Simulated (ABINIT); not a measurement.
# Calculated records

```cif
data_inbite3
_symmetry_space_group_name_H-M 'Pm-3m'
_symmetry_Int_Tables_number 221
_cell_length_a 5.4332
_cell_length_b 5.4332
_cell_length_c 5.4332
_cell_angle_alpha 90.000
_cell_angle_beta 90.000
_cell_angle_gamma 90.000
_cell_volume 160.39
loop_
_atom_site_label
_atom_site_type_symbol
_atom_site_symmetry_multiplicity
_atom_site_Wyckoff_symbol
_atom_site_fract_x
_atom_site_fract_y
_atom_site_fract_z
_atom_site_occupancy
Bi1 Bi 1 a 0.00000 0.00000 0.00000 1
In1 In 1 b 0.50000 0.50000 0.50000 1
Te1 Te 3 c 0.50000 0.50000 0.00000 1
_calc_subject 'InBiTe3 (Pm-3m): zone-centre phonons'
_calc_method 'DFT LDA, scalar-relativistic, plane waves, HGH norm-conserving pseudopotentials'
_calc_program 'ABINIT 10.8.3'
_calc_settings_of_one_run 'cutoff 20 Ha, 4×4×4 k-mesh, nonlocal form Legendre, methfessel-paxton occupations, smearing width 0.01 Ha, q point (0, 0, 0), tolvrs 1.00e-10'
_calc_notes 'The structure was built from a prototype and need not be the compound’s stable phase. The program’s warnings: Pseudopotential file pspxc: 1, not equal TO input ixc: 7 
. Spin-orbit coupling is left out, which can matter for the heavy elements here. The HGH files keep few electrons and have no core correction, which is cheap but rough for Bi and In. In a metal the frequencies hang on the k mesh and the smearing, most of all near Kohn anomalies.'
_calc_space_group_after_relaxation 'Pm-3m'
_calc_volume_per_atom '32.1 Å³'
_calc_highest_optical_zone_centre_mode_no_lo_to_term '196.1 cm⁻¹'
_calc_lowest_optical_zone_centre_mode '-88.2 cm⁻¹'
_calc_imaginary_optical_modes_at_the_zone_centre_no_q_mesh_in_this_session 'yes'
```

Wall times in the study that this comes from, which may hold more runs than are used here (ABINIT, LDA, InBiTe3, 5 atoms, k-mesh 4×4×4), on shared hosts:

| run | cutoff | hardware | runs | wall time |
| --- | --- | --- | --- | --- |
| single point | 20 Ha | 4 MPI ranks of Arm Neoverse V2 | 2 | 12 to 13 s each |
| relax cell and atoms | 21 Ha | 4 MPI ranks of Arm Neoverse V2 | 2 | 15 s to 1.7 min each |
| relax cell and atoms | 26 Ha | 4 MPI ranks of Arm Neoverse V2 | 1 | 50 s |
| zone-centre linear response | 20 Ha | 4 MPI ranks of Arm Neoverse V2 | 1 | 80 s |
| zone-centre analysis | 20 Ha | 1 thread of Arm Neoverse V2 | 1 | 0.52 s |

Each time is that of one step. Some steps read the files of earlier runs, which need not all be listed here.

[Host names and launcher messages were left out of these logs when they were recorded.]

[Logs are printed without paths, hosts, clocks, repeated set-up lines and the standing remarks that a program may print on its own settings, such as how far it seeks lower states.]

[Hosts, paths, dates, database ids (printed as entryN), source tags and the programs' standing remarks are cut or masked in the printed files.]
